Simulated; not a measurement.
# Spin valve Cu(111) / 2 Ni(111) / 4 Cu(111) / 2 Ni(111) / Cu(111) and its spacer series, part 3 of 3

How do magnetoresistance and coupling change with the spacer in Cu(111) / 2 Ni(111) / 4 Cu(111) / 2 Ni(111) / Cu(111)?

unnamed code; plane-wave DFT, PBE, PAW files, collinear spin; ballistic transport by layer matching (Landauer), zero bias; PAW set soft_1.

So far, magnetoresistance (%): step 4 (magnetoresistance, 4-layer spacer) 18.5; step 8 (Cu(111) / 2 Ni(111) / 5 Cu(111) / 2 Ni(111) / Cu(111), spacer …) 16.0.

**10. Parallel, 6-layer spacer, spacer layers 6**

The spacer grows to 6 layers, parallel moments first.

This step: plane-wave DFT, PBE, PAW files, collinear spin; ballistic transport by layer matching (Landauer), zero bias; PAW set soft_1.

System of this step: Cu(111) / 2 Ni(111) / 6 Cu(111) / 2 Ni(111) / Cu(111). The cell holds 18 atoms: 14 Cu and 4 Ni. Cell: a = 2.556 Å, b = 2.556 Å, c = 36.953 Å, α = 90.0°, β = 90.0°, γ = 120.0°. It derives from Cu and Ni. Regions: lead, 8 atoms (8 Cu); films, 10 atoms (4 Ni and 6 Cu). The structure is stacked along c, and the current runs across the ab planes.

Input file input.yaml:

```yaml
crystal:
  lattice:
    - [2.5561627297, 0.0, 0.0]
    - [-1.2780813649, 2.2137018601, 0.0]
    - [0.0, 0.0, 36.953300851]
  atoms:
    - { symbol: Cu, position: [0.0, 0.0, 0.0282396712] }
    - { symbol: Cu, position: [0.3333333333, 0.6666666667, 0.0847190135] }
    - { symbol: Cu, position: [0.6666666667, 0.3333333333, 0.1411983558] }
    - { symbol: Cu, position: [0.0, 0.0, 0.1976776982] }
    - { symbol: Ni, position: [0.3333333333, 0.6666666667, 0.2520785202], spin: 1.0 }
    - { symbol: Ni, position: [0.6666666667, 0.3333333333, 0.3044008221], spin: 1.0 }
    - { symbol: Cu, position: [0.0, 0.0, 0.3588016442] }
    - { symbol: Cu, position: [0.3333333333, 0.6666666667, 0.4152809865] }
    - { symbol: Cu, position: [0.6666666667, 0.3333333333, 0.4717603288] }
    - { symbol: Cu, position: [0.0, 0.0, 0.5282396712] }
    - { symbol: Cu, position: [0.3333333333, 0.6666666667, 0.5847190135] }
    - { symbol: Cu, position: [0.6666666667, 0.3333333333, 0.6411983558] }
    - { symbol: Ni, position: [0.0, 0.0, 0.6955991779], spin: 1.0 }
    - { symbol: Ni, position: [0.3333333333, 0.6666666667, 0.7479214798], spin: 1.0 }
    - { symbol: Cu, position: [0.6666666667, 0.3333333333, 0.8023223018] }
    - { symbol: Cu, position: [0.0, 0.0, 0.8588016442] }
    - { symbol: Cu, position: [0.3333333333, 0.6666666667, 0.9152809865] }
    - { symbol: Cu, position: [0.6666666667, 0.3333333333, 0.9717603288] }
magnetization:
  spin_polarized: true
kpoints:
  mp_grid: { grid: [19, 19, 1] }
hamiltonian:
  xc: pbe
  pseudopotentials: { kind: paw, paw: { folder: soft_1 } }
scf:
  occupations: { method: fermi_dirac, width: 0.05 }
output:
  transmission:
    leads: [[0, 1]]
    kmesh: [28, 28]
    e_range: [-0.27, 0.27]
    de: 0.036
  write_potential: true
  write_density: true
  volumetric_format: npy
```

Started as:

```
> dft run input.yaml --threads 8 --pin off --max-ram 15360MiB --backend cpu --events-out ev --progress --plain --runs-dir out
```

Numbers of over 12 decimals in the logs are rounded to 6 here.

Log:

```text
[...]
Crystal: 18 atoms, lattice volume = 209.103 Å³
Basis set: ecut = 420 eV, 4173 PW (Γ)
Bands: 206, of which v1, the nominal top of the filled ones, is band 169 counted from 1 (168 counted from 0)
Symmetry: 12 space group operations
[...]
k-points: 40 of 361
[...]
Starting moments: Σ|m| = 4 μB on 4 of 18 sites
[...]
points     : 80, standing for a mesh of 28 x 28
[...]
filled         : 27.3 meV over the level at which it is neutral
    channels       : 7.844388e-1 up, 7.844388e-1 down
[...]
slowest decay  : 0.0485 /Å at (0.0714, 0.0357)
  junction   : crystal 0 to crystal 0, 0.70 to 35.56 Å
    transmission   : 6.638175e-1 up, 3.765718e-1 down
[...]
resistance     : 3.7541e-4 Ω µm² beyond half of each lead's own
[key lines of the parts left out:]
SCF converged after 26 iterations
Magnetization: 1.7383 μB (169.8691 up, 168.1309 down)
Free energy (F): -116111.307537 eV
Fermi energy:    16.630143 eV
```

Run time: 2.1 min. Hardware: 8 threads of Intel Xeon at 2.70GHz, shared host; peak memory 3.6 GiB; 14 min of CPU time.

Numbers from this step:

```
free energy                                                                : -116111.3075 eV
energy at zero smearing                                                    : -116111.2536 eV
magnetization                                                              : 1.738 μB
absolute magnetization                                                     : 2.163 μB
step of the lead's potential                                               : 6.2 meV
lead conductance per cell                                                  : 0.7881 G₀
conductance of the junction                                                : 7.05e14 S/m²
junction conductance per cell                                              : 0.5152 G₀
estimated errors of the junction's conductance                             : 0.1, 0, 4.6, 5.3, 0 % (energy step, band edges, k-mesh, leads' steps, distance from neutral)
area resistance that the stack adds (contact term taken off, spin by spin) : 0.3754 fΩ m²
```

Per spin. Transmission, zone mean against energy, zero at the Fermi level:

| energy (eV) | T up | T down |
| --- | --- | --- |
| -0.270 | 0.544 | 0.565 |
| -0.234 | 0.559 | 0.526 |
| -0.198 | 0.558 | 0.552 |
| -0.162 | 0.567 | 0.550 |
| -0.126 | 0.572 | 0.506 |
| -0.090 | 0.575 | 0.491 |
| -0.054 | 0.586 | 0.446 |
| -0.018 | 0.610 | 0.398 |
| 0.018 | 0.664 | 0.377 |
| 0.054 | 0.640 | 0.404 |
| 0.090 | 0.607 | 0.454 |
| 0.126 | 0.606 | 0.443 |
| 0.162 | 0.599 | 0.439 |
| 0.198 | 0.601 | 0.506 |
| 0.234 | 0.605 | 0.514 |
| 0.270 | 0.608 | 0.549 |

The conductance of the junction is 7.1e14 S/m², 21 % over the 5.8e14 S/m² of the last finished run.

**11. Antiparallel, 6-layer spacer, spacer layers 6, alignment antiparallel**

The second film's moments are reversed.

Edit input.yaml of step 10 so:

```diff
@@ -18,4 +18,4 @@
     - { symbol: Cu, position: [0.6666666667, 0.3333333333, 0.6411983558] }
-    - { symbol: Ni, position: [0.0, 0.0, 0.6955991779], spin: 1.0 }
-    - { symbol: Ni, position: [0.3333333333, 0.6666666667, 0.7479214798], spin: 1.0 }
+    - { symbol: Ni, position: [0.0, 0.0, 0.6955991779], spin: -1.0 }
+    - { symbol: Ni, position: [0.3333333333, 0.6666666667, 0.7479214798], spin: -1.0 }
     - { symbol: Cu, position: [0.6666666667, 0.3333333333, 0.8023223018] }
```

Log:

```text
[...]
Crystal: 18 atoms, lattice volume = 209.103 Å³
Basis set: ecut = 420 eV, 4173 PW (Γ)
Bands: 206, of which v1, the nominal top of the filled ones, is band 169 counted from 1 (168 counted from 0)
Symmetry: 6 space group operations
[...]
k-points: 40 of 361 (time reversal used)
[...]
Starting moments: Σ|m| = 4 μB on 4 of 18 sites
[...]
points     : 80, standing for a mesh of 28 x 28
[...]
filled         : 23.0 meV over the level at which it is neutral
    channels       : 7.844388e-1 up, 7.844388e-1 down
[...]
slowest decay  : 0.0468 /Å at (0.0714, 0.0357)
  junction   : crystal 0 to crystal 0, 0.70 to 35.56 Å
    transmission   : 4.002749e-1 up, 4.002164e-1 down
[...]
resistance     : 8.9466e-4 Ω µm² beyond half of each lead's own
[key lines of the parts left out:]
SCF converged after 27 iterations
Magnetization: 0.0000 μB (169.0000 up, 169.0000 down)
Free energy (F): -116111.308588 eV
Fermi energy:    16.626167 eV
```

Run time: 3.4 min. Hardware: 8 threads; peak memory 3.8 GiB.

Numbers from this step:

- free energy: -116111.3086 eV
- energy at zero smearing: -116111.2555 eV
- absolute magnetization: 2.182 μB
- step of the lead's potential: 5 meV
- lead conductance per cell: 0.7885 G₀
- conductance of the junction: 5.49e14 S/m²
- junction conductance per cell: 0.4011 G₀
- estimated errors of the junction's conductance: 1.8, 0, 3, 5, 1.6 % (energy step, band edges, k-mesh, leads' steps, distance from neutral)
- area resistance that the stack adds (contact term taken off, spin by spin): 0.8947 fΩ m²

Per spin. The transmission, zone mean, T up = T down by energy, zero at the Fermi level:

| energy (eV) | transmission, zone mean, T up = T down |
| --- | --- |
| -0.270 | 0.493 |
| -0.234 | 0.516 |
| -0.198 | 0.501 |
| -0.162 | 0.483 |
| -0.126 | 0.455 |
| -0.090 | 0.430 |
| -0.054 | 0.396 |
| -0.018 | 0.357 |
| 0.018 | 0.400 |
| 0.054 | 0.460 |
| 0.090 | 0.475 |
| 0.126 | 0.513 |
| 0.162 | 0.497 |
| 0.198 | 0.513 |
| 0.234 | 0.532 |
| 0.270 | 0.553 |

The conductance of the junction is 5.5e14 S/m², 22 % under the 7.1e14 S/m² of the last finished run.

**12. All levels side by side**

Times are for 8 threads of Intel Xeon at 2.70GHz, shared host. The series side by side:

| no. | spacer layers | alignment | conductance of the junction (S/m²) | magnetization (μB) | time | memory (GiB) |
| --- | --- | --- | --- | --- | --- | --- |
| 1 | 4 | parallel | 6.83e14 | 1.713 | 2.5 min | 3.6 |
| 2 | 4 | antiparallel | 5.76e14 | -4.58e-6 | 3.7 min | 3.8 |
| 3 | 5 | parallel | 6.78e14 | 1.776 | 2.5 min | 3.6 |
| 4 | 5 | antiparallel | 5.85e14 | 5.71e-6 | 3.2 min | 3.7 |
| 5 | 6 | parallel | 7.05e14 | 1.738 | 2.1 min | 3.6 |
| 6 | 6 | antiparallel | 5.49e14 | 1.85e-5 | 3.4 min | 3.8 |

**13. Magnetoresistance, 6-layer spacer**

This step: plane-wave DFT, PBE, PAW files, collinear spin; ballistic transport by layer matching (Landauer), zero bias; (parallel - antiparallel) / antiparallel conductance; PAW set soft_1.

Numbers from this step:

```yaml
parallel: 7.05e14
antiparallel: 5.49e14
magnetoresistance: 28.47 %
```

Parallel films pass 0.705 and antiparallel ones 0.549×10¹⁵ S/m², a magnetoresistance of 28 %: one spin passes both films easily only when they are parallel.

**14. Coupling energy, 6-layer spacer**

This step: plane-wave DFT, PBE, PAW files, collinear spin; ballistic transport by layer matching (Landauer), zero bias; (E parallel - E antiparallel) / 2A, printed in mJ/m^2; PAW set soft_1.

This step gave:

- E parallel less E antiparallel: 0.001892 eV
- coupling of the two films: 2.678 mJ/m²

The antiparallel state lies lower, by 1.9 meV per cell.

**15. Magnetoresistance against the spacer**

This step: plane-wave DFT, PBE, PAW files, collinear spin; ballistic transport by layer matching (Landauer), zero bias; against the spacer's thickness; PAW set soft_1.

Table of magnetoresistance by spacer:

| spacer (layers) | magnetoresistance (%) |
| --- | --- |
| 4.000 | 18.5 |
| 5.000 | 16.0 |
| 6.000 | 28.5 |

**16. Coupling against the spacer**

Table of coupling of the two films by spacer:

| spacer (layers) | coupling of the two films (mJ/m²) |
| --- | --- |
| 4.000 | 3.13 |
| 5.000 | -3.82 |
| 6.000 | 2.68 |

**17. Outcome**

| Property | Result |
| --- | --- |
| magnetoresistance, 4 spacer layers | 18.5 % |
| magnetoresistance, 5 spacer layers | 16.0 % |
| magnetoresistance, 6 spacer layers | 28.5 % |
| E parallel less E antiparallel, 4 spacer layers | 2.21 meV |
| E parallel less E antiparallel, 5 spacer layers | -2.70 meV |
| E parallel less E antiparallel, 6 spacer layers | 1.89 meV |

What this shows: The ballistic magnetoresistance lies between 16 and 28 % over these spacers. The energy difference changes sign 2 times along the series. Oscillations are known from such multilayers, but so few spacers, one k-point along the stack and the coupling across the lead don't show one. The cell repeats, so the films also couple across the lead, and with one k-point along the stack and this mesh differences under about 1 meV aren't converged. Interfaces are ideal and not relaxed. One magnetic start was tried for each arrangement, and the two spins conduct in parallel without mixing. Ni(111) is stretched by 2.6 % in plane to fit Cu(111), at its own atomic volume.

[Logs are printed without paths, hosts, clocks, repeated set-up lines and the standing remarks that a program may print on its own settings, such as how far it seeks lower states.]

[Hosts, paths, dates, database ids (printed as entryN), source tags and the programs' standing remarks are cut or masked in the printed files.]
